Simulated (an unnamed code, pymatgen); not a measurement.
## Powder indexing, worked

The list is the powder pattern of one crystalline phase, taken with neutrons of λ = 1.909 Å. It contains Sn, P and Li. Its calculated density is 3.69 g/cm³.

The pattern is calculated, not measured: kinematic powder neutron diffraction, constant wavelength, bound coherent scattering lengths of natural elements, Lorentz factor 1/(sin² θ cos θ), nuclear scattering alone (pymatgen; no thermal factor). In this Laue class inequivalent planes fall at the same angle; a line is named by one strong member, which may differ between radiations. Listed are lines of intensity 0.5 or more between 10° and 80°.

| 2θ (°) | I |
| --- | --- |
| 16.502 | 63.1 |
| 32.856 | 4.1 |
| 33.360 | 2.5 |
| 36.980 | 100.0 |
| 47.525 | 61.0 |
| 58.660 | 26.8 |
| 61.385 | 34.5 |
| 62.010 | 36.0 |
| 68.891 | 1.2 |
| 69.185 | 4.4 |
| 70.066 | 14.8 |
| 71.400 | 34.5 |
| 78.733 | 29.1 |
| 79.574 | 6.9 |

Q: What are the crystal system, the lattice parameters and the possible space groups?

The lines index on hexagonal axes, where 1/d² = 4(h² + hk + k²)/(3a²) + l²/c². Least squares over the listed lines gives 4/(3a²) = 0.087788 and 1/c² = 0.022606 Å⁻².

```
2θ (°)  1/d² obs  hkl  1/d² calc
16.502   0.02261  001    0.02261
32.856   0.08779  100    0.08779
33.360   0.09043  002    0.09042
36.980   0.11039  011    0.11039
47.525   0.17821  102    0.17821
58.660   0.26336  110    0.26336
61.385   0.28597  111    0.28597
62.010   0.29124  103    0.29124
68.891   0.35116  200    0.35115
69.185   0.35379  112    0.35379
70.066   0.36170  004    0.36170
71.400   0.37376  201    0.37376
78.733   0.44158  202    0.44158
79.574   0.44949  104    0.44949
```

Cell: a = 3.8972 Å, c = 6.6510 Å; volume 87.5 Å³.

In the true structure no condition holds for general hkl: the lattice is primitive. The space group sets no further condition on zones or rows. Absences alone leave P3, P-3, P312, P321, P3m1, P31m, P-31m, P-3m1, P6, P-6, P6/m, P622, P6mm, P-6m2, P-62m and P6/mmm; intensities must choose among them.

The cell's mass is ρV/1.6605 = 195 u, which 1 × Li2SnP2 (194.54 u each) matches.

The pattern was computed from this structure, Li2SnP2, P-3m1 (no. 164):

```csv
site,atom,x,y,z
1a,Sn,0,0,0
2d,P,1/3,2/3,0.2273
2d,Li,1/3,2/3,0.6152
```

A made-up structure: cell and coordinates come from a PBEsol relaxation of a made-up starting structure.

Measured cost of the runs behind these results (Li2SnP2), all on 4 threads of Arm Neoverse V1, shared host:

| program | run | level | atoms | k-mesh | cutoff | wall time |
| --- | --- | --- | --- | --- | --- | --- |
| pymatgen | neutron powder pattern | – | – | – | – | 1.5 s |
| unnamed code | cell relaxation | PBEsol | 5 | 8×8×4 | 420 eV | 6.9 s |

[Logs are printed without paths, hosts, clocks, repeated set-up lines and the standing remarks that a program may print on its own settings, such as how far it seeks lower states.]

[A formula made up here can match a known compound.]
